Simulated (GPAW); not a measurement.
# Se K ELNES/XANES of zinc-blende (ZnSe)₁₋ₓ(CdSe)ₓ at x = 0.25 from DFT

What does the Se K edge look like in zinc-blende (ZnSe)₁₋ₓ(CdSe)ₓ at x = 0.25?

Main program and level: GPAW 26.7.0; X-ray absorption from dipole matrix elements to empty bands, plane-wave PAW revPBE.

This is a report of a sequence of runs, with most program output left out.

## Step 1: The structure

The cell holds 16 atoms: 6 Zn, 8 Se and 2 Cd. Cell: a = 8.151 Å, b = 8.151 Å, c = 8.151 Å, α = 60.0°, β = 60.0°, γ = 60.0°. 16-atom zinc-blende cell, 2 of 8 Zn sites taken by Cd at random, lattice constants typed for the ends and interpolated (Vegard).

As a file:

```cif
data_structure
_symmetry_space_group_name_H-M 'P 1'
_symmetry_Int_Tables_number 1
_cell_length_a 8.1508
_cell_length_b 8.1508
_cell_length_c 8.1508
_cell_angle_alpha 60.000
_cell_angle_beta 60.000
_cell_angle_gamma 60.000
_cell_volume 382.90
loop_
_atom_site_label
_atom_site_type_symbol
_atom_site_fract_x
_atom_site_fract_y
_atom_site_fract_z
_atom_site_occupancy
Zn1 Zn 0.00030 0.99672 0.00092 1
Se2 Se 0.12315 0.12665 0.12422 1
Zn3 Zn 0.00210 0.00126 0.50237 1
Se4 Se 0.12827 0.12480 0.62318 1
Zn5 Zn 0.99945 0.50141 0.99774 1
Se6 Se 0.12522 0.62531 0.12406 1
Zn7 Zn 0.00161 0.50229 0.50020 1
Se8 Se 0.12552 0.62516 0.62698 1
Cd9 Cd 0.50404 0.99984 0.00028 1
Se10 Se 0.62173 0.12228 0.12312 1
Zn11 Zn 0.49861 0.99906 0.50379 1
Se12 Se 0.62245 0.12345 0.62543 1
Cd13 Cd 0.49804 0.49926 0.99949 1
Se14 Se 0.62898 0.63191 0.12648 1
Zn15 Zn 0.50332 0.49964 0.50080 1
Se16 Se 0.62647 0.62434 0.62687 1
```

## Step 2: Relaxation

Bond lengths around the absorber set the edge shape, so the atoms are relaxed before any spectrum.

Input file relax.py:

```python
import numpy as np
from ase import Atoms
from ase.parallel import parprint, paropen
from gpaw import GPAW, PW, FermiDirac, Mixer, MixerDif, setup_paths
from ase.optimize import BFGS

atoms = Atoms('ZnSeZnSeZnSeZnSeCdSeZnSeCdSeZnSe',
    cell=[[0, 5.7635, 5.7635],
     [5.7635, 0, 5.7635],
     [5.7635, 5.7635, 0]],
    scaled_positions=[[0.000298, 0.996717, 0.000922],
     [0.123147, 0.12665, 0.124222],
     [0.002095, 0.001257, 0.50237],
     [0.12827, 0.124798, 0.623176],
     [0.999455, 0.50141, 0.997743],
     [0.12522, 0.625313, 0.124057],
     [0.001614, 0.502288, 0.500202],
     [0.125518, 0.625163, 0.626984],
     [0.504043, 0.999841, 0.000282],
     [0.621728, 0.122276, 0.123124],
     [0.498609, 0.999057, 0.503786],
     [0.622451, 0.123455, 0.62543],
     [0.498036, 0.49926, 0.999494],
     [0.628983, 0.631913, 0.126482],
     [0.50332, 0.499638, 0.500802],
     [0.626467, 0.624336, 0.626866]],
    pbc=True)
atoms.calc = GPAW(legacy_gpaw=True, mode=PW(400, force_complex_dtype=True), xc='revPBE', setups={},
    kpts={'size': (3, 3, 3), 'gamma': True}, occupations=FermiDirac(0.08),
    charge=0, mixer=Mixer(0.1, 5, 50), maxiter=150,
    convergence={'density': 0.0001, 'eigenstates': 1e-6}, txt='relax.txt')
steps = []
opt = BFGS(atoms, logfile='-')
opt.attach(lambda: steps.append([atoms.get_potential_energy(), float(np.linalg.norm(atoms.get_forces(), axis=1).max())]))
done = opt.run(fmax=0.05, steps=30)
out = dict(done=bool(done), steps=steps, frac=atoms.get_scaled_positions().tolist())
import json
with paropen('out.json', 'w') as f:
    json.dump(out, f)
```

Command:

```sh
> OMP_NUM_THREADS=1 mpirun -n 4 gpaw python relax.py
```

It took 5.6 min on 4 MPI ranks of Intel Xeon Platinum 8259CL at 2.50GHz (Skylake/Cascade Lake), shared host; peak memory 0.38 GiB; 22 min of CPU time.

In 6 steps the energy fell by 641 meV (energies extrapolated to zero smearing) and the largest force to 0.047 eV/Å. Atom 10 (Se; the text counts from 1, the script from 0) is among those that moved most, by 0.17 Å.

## Step 3: Ground state of the crystal

A plain self-consistent run shows whether there is a gap, which decides the set-up of the core-hole run.

Input file scf.py:

```python
import numpy as np
from ase import Atoms
from ase.parallel import parprint, paropen
from gpaw import GPAW, PW, FermiDirac, Mixer, MixerDif, setup_paths
from gpaw.test import gen
setup_paths.insert(0, '.')
gen('Se', name='nch1s', xcname='revPBE', corehole=(1, 0, 0), write_xml=True)
from gpaw.mpi import world
world.barrier()

atoms = Atoms('ZnSeZnSeZnSeZnSeCdSeZnSeCdSeZnSe',
    cell=[[0, 5.7635, 5.7635],
     [5.7635, 0, 5.7635],
     [5.7635, 5.7635, 0]],
    scaled_positions=[[0.0012237, 0.9990495, 0.9990189],
     [0.1068998, 0.1309042, 0.1308053],
     [0.0012708, 0.0007664, 0.5008828],
     [0.1255087, 0.1259242, 0.6256815],
     [0.0023555, 0.499742, 0.9978231],
     [0.1085847, 0.6301596, 0.1305318],
     [0.0024175, 0.5008285, 0.5005234],
     [0.1272542, 0.6259113, 0.6247547],
     [0.4975288, 0.0029015, 0.9976816],
     [0.6365317, 0.1125963, 0.1376877],
     [0.498688, 0.9985963, 0.5024056],
     [0.6314369, 0.1307274, 0.6070758],
     [0.4990523, 0.5017072, 0.0006328],
     [0.6376533, 0.6142242, 0.1379262],
     [0.5008313, 0.499375, 0.5027843],
     [0.6320669, 0.6299149, 0.6098182]],
    pbc=True)
atoms.calc = calc = GPAW(legacy_gpaw=True, mode=PW(400, force_complex_dtype=True), xc='revPBE', setups={1: 'nch1s'},
    kpts={'size': (3, 3, 3), 'gamma': True}, occupations=FermiDirac(0.05),
    charge=0, mixer=Mixer(0.1, 5, 50), maxiter=150,
    convergence={'density': 0.0001, 'eigenstates': 1e-6}, txt='scf.txt')
energy = atoms.get_potential_energy() + calc.get_reference_energy()
ef = calc.get_fermi_level()
out = dict(energy=energy, fermi=ef, forces=atoms.get_forces().tolist())
parprint(f'all-electron energy {energy:.4f} eV, Fermi level {ef:.4f} eV')
ev = np.array([[calc.get_eigenvalues(k, s) for k in range(len(calc.get_ibz_k_points()))] for s in range(calc.get_number_of_spins())])
out['homo'], out['lumo'], out['counts'] = ev[ev < ef].max(), ev[ev > ef].min(), sorted(set((ev < ef).sum((0, 2)).tolist()))
out['filled'] = (ev[:, 0] < ef).sum(1).tolist()
import json
with paropen('out.json', 'w') as f:
    json.dump(out, f)
```

Command:

```sh
> OMP_NUM_THREADS=1 mpirun -n 4 gpaw python scf.py
```

It took 96 s on 4 MPI ranks; peak memory 0.38 GiB; 6.4 min of CPU time.

The mesh shows a gap of 1.10 eV. The excited electron is kept all the same, so that all members of the series, with or without a gap, are treated alike.

## Step 4: Reference energy of the cell

The photon energy needs a difference of total energies, so the cell and mesh of the coming hole run are first run without a hole.

Edit scf.py of step 3 so:

```diff
@@ -32,3 +32,3 @@
 atoms.calc = calc = GPAW(legacy_gpaw=True, mode=PW(400, force_complex_dtype=True), xc='revPBE', setups={1: 'nch1s'},
-    kpts={'size': (3, 3, 3), 'gamma': True}, occupations=FermiDirac(0.05),
+    kpts={'size': (3, 3, 3), 'gamma': True}, occupations=FermiDirac(0.02),
     charge=0, mixer=Mixer(0.1, 5, 50), maxiter=150,
```

Wall time 93 s (4 MPI ranks); peak memory 0.39 GiB.

Reference energy: -1126458.887 eV with the cores included.

## Step 5: Spectrum with XCH, Se atom 2

The holes are 8.2 Å apart. In GPAW the data set carries the hole's charge, so charge=0 means a charged cell and charge=-1 a neutral one. The excited electron is kept in the cell, where it fills the lowest empty states and screens the hole. After the field has converged, empty bands are computed with the density fixed and the dipole matrix elements are summed.

The absorber has 2 Zn at 2.46 Å, 1 Zn at 2.47 Å and 1 Cd at 2.60 Å (distorted tetrahedral).

Input file xas.py:

```python
import numpy as np
from ase import Atoms
from ase.parallel import parprint, paropen
from gpaw import GPAW, PW, FermiDirac, Mixer, MixerDif, setup_paths
from gpaw.test import gen
setup_paths.insert(0, '.')
gen('Se', name='fch1s', xcname='revPBE', corehole=(1, 0, 1), write_xml=True)
from gpaw.mpi import world
world.barrier()

atoms = Atoms('ZnSeZnSeZnSeZnSeCdSeZnSeCdSeZnSe',
    cell=[[0, 5.7635, 5.7635],
     [5.7635, 0, 5.7635],
     [5.7635, 5.7635, 0]],
    scaled_positions=[[0.0012237, 0.9990495, 0.9990189],
     [0.1068998, 0.1309042, 0.1308053],
     [0.0012708, 0.0007664, 0.5008828],
     [0.1255087, 0.1259242, 0.6256815],
     [0.0023555, 0.499742, 0.9978231],
     [0.1085847, 0.6301596, 0.1305318],
     [0.0024175, 0.5008285, 0.5005234],
     [0.1272542, 0.6259113, 0.6247547],
     [0.4975288, 0.0029015, 0.9976816],
     [0.6365317, 0.1125963, 0.1376877],
     [0.498688, 0.9985963, 0.5024056],
     [0.6314369, 0.1307274, 0.6070758],
     [0.4990523, 0.5017072, 0.0006328],
     [0.6376533, 0.6142242, 0.1379262],
     [0.5008313, 0.499375, 0.5027843],
     [0.6320669, 0.6299149, 0.6098182]],
    pbc=True)
atoms.calc = calc = GPAW(legacy_gpaw=True, mode=PW(400, force_complex_dtype=True), xc='revPBE', setups={1: 'fch1s'},
    kpts={'size': (3, 3, 3), 'gamma': True}, occupations=FermiDirac(0.04),
    charge=-1, mixer=Mixer(0.1, 5, 50), maxiter=150,
    convergence={'density': 0.0001, 'eigenstates': 1e-6}, txt='scf.txt')
energy = atoms.get_potential_energy() + calc.get_reference_energy()
ef = calc.get_fermi_level()
out = dict(energy=energy, fermi=ef, forces=atoms.get_forces().tolist())
parprint(f'all-electron energy {energy:.4f} eV, Fermi level {ef:.4f} eV')
ev = np.array([[calc.get_eigenvalues(k, s) for k in range(len(calc.get_ibz_k_points()))] for s in range(calc.get_number_of_spins())])
out['homo'], out['lumo'], out['counts'] = ev[ev < ef].max(), ev[ev > ef].min(), sorted(set((ev < ef).sum((0, 2)).tolist()))
out['filled'] = (ev[:, 0] < ef).sum(1).tolist()

from ase.units import Ha
from gpaw.xas import dipole_matrix_elements
nb = int(calc.get_number_of_electrons() / 2) + 196
top, nb = nb, nb + 8 + nb // 12
nscf = calc.fixed_density(kpts={'size': (4, 4, 4), 'gamma': True}, nbands=nb,
    convergence={'bands': top, 'eigenstates': 5e-3}, maxiter=60, txt='nscf.txt')
cell = atoms.cell.array
ops = [cell.T @ U.T @ np.linalg.inv(cell.T) for U in nscf.wfs.kd.symmetry.op_scc]
filled = [72]  # bands filled in the ground state, by spin
E = np.arange(-6, 30, 0.1)
fwhm = np.interp(E, [4, 25], [2.33, 3.5])
Y, X, zero, highest = 0, 0, 1e9, 1e9
for spin in range(nscf.get_number_of_spins()):
    wfs = nscf.wfs
    mine = wfs.bd.get_slice()  # this rank's bands
    A = dipole_matrix_elements(wfs.setups[1])
    eps = np.zeros((wfs.kd.nibzkpts, nb))
    d = np.zeros((3, A.shape[1], wfs.kd.nibzkpts, nb), complex)
    for kpt in wfs.kpt_u:
        if kpt.s == spin and 1 in kpt.P_ani:
            eps[kpt.k, mine] = kpt.eps_n * Ha
            d[:, :, kpt.k, mine] = (kpt.weight * wfs.nspins / 2) ** 0.5 * np.inner(A, kpt.P_ani[1])
    world.sum(eps)
    world.sum(d)
    T = np.einsum('amkn,bmkn->abkn', d, d.conj()).real
    T = sum(np.einsum('ai,ijkn,bj->abkn', R, T, R) for R in ops) / len(ops)
    empty = np.ones_like(eps, bool) & (np.arange(nb) >= filled[spin])
    zero, highest = min(zero, eps[empty].min()), min(highest, eps[:, top - 1].min())
    lines = [(eps, T, empty)] if spin == 0 else lines + [(eps, T, empty)]
for eps, T, empty in lines:
    f = np.einsum('aakn->akn', T).reshape(3, -1)
    x = eps.ravel() - zero
    w = np.interp(x, E, fwhm) / 2.35482
    g = np.exp(-0.5 * ((E[:, None] - x) / w) ** 2) / (w * (2 * np.pi) ** 0.5)
    Y = Y + (f * empty.ravel()) @ g.T
    X = X + (f * ~empty.ravel()) @ g.T
out.update(E=E.round(2).tolist(), xas=Y.tolist(), xes=X.tolist(), zero=zero, valid=highest - zero, nk=len(eps), nb=nb)
for i in range(0, len(E), 10):
    parprint(f'{E[i]:7.2f}', *(f'{v:10.3e}' for v in Y[:, i]))
import json
with paropen('out.json', 'w') as f:
    json.dump(out, f)
```

Command:

```sh
> OMP_NUM_THREADS=1 mpirun -n 4 gpaw python xas.py
```

It took 8.3 min on 4 MPI ranks; peak memory 0.88 GiB.

The Se K spectrum, Se atom 2, excited-electron core hole (neutral cell) (energy from the bottom of the conduction band, which holds the excited electron; intensity scaled to a mean of 1 over the first 20 eV):

```csv
E (eV),intensity
-2.00,0.00
-1.25,0.01
-0.50,0.05
0.25,0.18
1.00,0.49
1.75,0.93
2.50,1.27
3.25,1.39
4.00,1.37
4.75,1.35
5.50,1.39
6.25,1.46
7.00,1.46
7.75,1.33
8.50,1.15
9.25,0.96
10.00,0.76
10.75,0.63
11.50,0.61
12.25,0.69
13.00,0.83
13.75,0.95
14.50,1.02
15.25,1.03
16.00,1.00
16.75,0.97
17.50,0.94
18.25,0.88
19.00,0.83
19.75,0.81
20.50,0.85
21.25,0.91
22.00,0.95
22.75,0.96
23.50,0.97
24.25,1.00
25.00,1.04
25.75,1.07
26.50,1.04
27.25,0.96
28.00,0.87
28.75,0.83
```

Main maxima below 28 eV (height): 3.4 eV (1.39), 6.6 eV (1.47), 15.0 eV (1.03) and 25.8 eV (1.07). A K edge sees empty p states on the absorber.

The energy difference (zero at 12695 eV) isn't read as a photon energy: for so heavy an absorber the terms left out (the hole's spin, the functional's error) amount to tens of eV or more.

## Step 6: Reference energy of the cell

The absorbing element, whose data set is made anew, changes for the next run, so it gets a reference energy of its own.

Edit scf.py of step 4 so:

```diff
@@ -6,3 +6,3 @@
 setup_paths.insert(0, '.')
-gen('Se', name='nch1s', xcname='revPBE', corehole=(1, 0, 0), write_xml=True)
+gen('Zn', name='nch1s', xcname='revPBE', corehole=(1, 0, 0), write_xml=True)
 from gpaw.mpi import world
@@ -31,3 +31,3 @@
     pbc=True)
-atoms.calc = calc = GPAW(legacy_gpaw=True, mode=PW(400, force_complex_dtype=True), xc='revPBE', setups={1: 'nch1s'},
+atoms.calc = calc = GPAW(legacy_gpaw=True, mode=PW(400, force_complex_dtype=True), xc='revPBE', setups={4: 'nch1s'},
     kpts={'size': (3, 3, 3), 'gamma': True}, occupations=FermiDirac(0.02),
```

Command:

```sh
> OMP_NUM_THREADS=1 mpirun -n 4 gpaw python scf.py
```

Run time: 97 s. Hardware: 4 MPI ranks; peak memory 0.39 GiB; 6.5 min of CPU time.

Reference energy: -1126458.887 eV with the cores included.

## Step 7: Spectrum with XCH, Zn atom 5

The holes are 8.2 Å apart. The excited electron is kept in the cell, where it fills the lowest empty states and screens the hole. After the field has converged, empty bands are computed with the density fixed and the dipole matrix elements are summed.

The absorber has 1 Se at 2.43 Å, 2 Se at 2.46 Å and 1 Se at 2.48 Å (tetrahedral).

Edit xas.py of step 5 so:

```diff
@@ -6,3 +6,3 @@
 setup_paths.insert(0, '.')
-gen('Se', name='fch1s', xcname='revPBE', corehole=(1, 0, 1), write_xml=True)
+gen('Zn', name='fch1s', xcname='revPBE', corehole=(1, 0, 1), write_xml=True)
 from gpaw.mpi import world
@@ -31,3 +31,3 @@
     pbc=True)
-atoms.calc = calc = GPAW(legacy_gpaw=True, mode=PW(400, force_complex_dtype=True), xc='revPBE', setups={1: 'fch1s'},
+atoms.calc = calc = GPAW(legacy_gpaw=True, mode=PW(400, force_complex_dtype=True), xc='revPBE', setups={4: 'fch1s'},
     kpts={'size': (3, 3, 3), 'gamma': True}, occupations=FermiDirac(0.04),
@@ -53,3 +53,3 @@
 E = np.arange(-6, 30, 0.1)
-fwhm = np.interp(E, [4, 25], [2.33, 3.5])
+fwhm = np.interp(E, [4, 25], [1.67, 3.5])
 Y, X, zero, highest = 0, 0, 1e9, 1e9
@@ -58,3 +58,3 @@
     mine = wfs.bd.get_slice()  # this rank's bands
-    A = dipole_matrix_elements(wfs.setups[1])
+    A = dipole_matrix_elements(wfs.setups[4])
     eps = np.zeros((wfs.kd.nibzkpts, nb))
@@ -62,5 +62,5 @@
     for kpt in wfs.kpt_u:
-        if kpt.s == spin and 1 in kpt.P_ani:
+        if kpt.s == spin and 4 in kpt.P_ani:
             eps[kpt.k, mine] = kpt.eps_n * Ha
-            d[:, :, kpt.k, mine] = (kpt.weight * wfs.nspins / 2) ** 0.5 * np.inner(A, kpt.P_ani[1])
+            d[:, :, kpt.k, mine] = (kpt.weight * wfs.nspins / 2) ** 0.5 * np.inner(A, kpt.P_ani[4])
     world.sum(eps)
```

Command:

```sh
> OMP_NUM_THREADS=1 mpirun -n 4 gpaw python xas.py
```

It took 8.3 min on 4 MPI ranks; peak memory 0.9 GiB.

The Zn K spectrum, Zn atom 5, excited-electron core hole (neutral cell) (energy from the bottom of the conduction band, which holds the excited electron; intensity scaled to a mean of 1 over the first 20 eV):

```csv
E (eV),isotropic,ε ∥ x,ε ∥ y
-2.00,0.00,0.00,0.00
-1.25,0.00,0.00,0.00
-0.50,0.00,0.00,0.00
0.25,0.03,0.03,0.04
1.00,0.15,0.14,0.17
1.75,0.44,0.40,0.52
2.50,0.87,0.80,1.00
3.25,1.17,1.10,1.29
4.00,1.49,1.46,1.56
4.75,1.99,2.00,1.95
5.50,1.98,2.03,1.88
6.25,1.43,1.47,1.36
7.00,1.01,1.04,0.96
7.75,0.94,0.96,0.91
8.50,0.99,1.00,0.97
9.25,0.95,0.96,0.95
10.00,0.90,0.91,0.89
10.75,0.98,0.99,0.95
11.50,1.14,1.15,1.12
12.25,1.23,1.23,1.22
13.00,1.18,1.18,1.19
13.75,1.08,1.07,1.09
14.50,0.97,0.96,0.97
15.25,0.86,0.86,0.87
16.00,0.80,0.80,0.81
16.75,0.81,0.81,0.81
17.50,0.85,0.85,0.86
18.25,0.85,0.84,0.86
19.00,0.79,0.78,0.80
19.75,0.74,0.74,0.74
20.50,0.75,0.75,0.74
21.25,0.80,0.81,0.79
22.00,0.84,0.85,0.82
22.75,0.85,0.86,0.84
23.50,0.85,0.86,0.85
24.25,0.87,0.87,0.87
25.00,0.89,0.89,0.89
25.75,0.91,0.91,0.92
26.50,0.92,0.92,0.92
27.25,0.92,0.91,0.93
28.00,0.92,0.91,0.93
28.75,0.91,0.90,0.93
```

Main maxima below 28 eV (height): 5.2 eV (2.08), 8.6 eV (0.99), 12.4 eV (1.23) and 17.8 eV (0.86). 

The total-energy difference is 9693.24 eV. One term is added: -30.96 eV, since the hole is spin-paired here and a spin-polarised one costs that much less in the free atom (computed apart). The photon energy is then 9662.28 eV. The tabulated edge of the element is 9659 eV. The functional leaves an error of a few eV in such absolute values.

## Step 8: What came out

```
absorber and edge             : Se K, atom 2 of the ground-state input (counted from 1)
surroundings                  : 2 Zn at 2.46 Å, 1 Zn at 2.47 Å and 1 Cd at 2.60 Å (distorted tetrahedral)
highest intensity below 24 eV : 6.6 eV above the zero, height 1.47
```

**Reading.** The Se K edge of atom 2, with 2 Zn at 2.46 Å, 1 Zn at 2.47 Å and 1 Cd at 2.60 Å (distorted tetrahedral), has its highest intensity of the first 24 eV at 6.6 eV above the zero, 1.5 times the mean level of the first 20 eV (Gaussian full width 2.33 eV up to 4 eV, rising linearly to 3.5 eV at 25 eV). The script folds with a Gaussian, whereas the core hole's own line is a Lorentzian, so the onset is too steep and the first peak too high.

[Logs are printed without paths, hosts, clocks, repeated set-up lines and the standing remarks that a program may print on its own settings, such as how far it seeks lower states.]

[Hosts, paths, dates, database ids (printed as entryN), source tags and the programs' standing remarks are cut or masked in the printed files.]

[Lists of maxima count a maximum above −3 eV only where it reaches 4 % of the highest in the window and stands out from its surroundings by 2 % of it (1.5 % where it reaches 55 %); shoulders and weaker maxima are passed over, and of the rest the first, up to two pre-edge ones and the few strongest are named.]
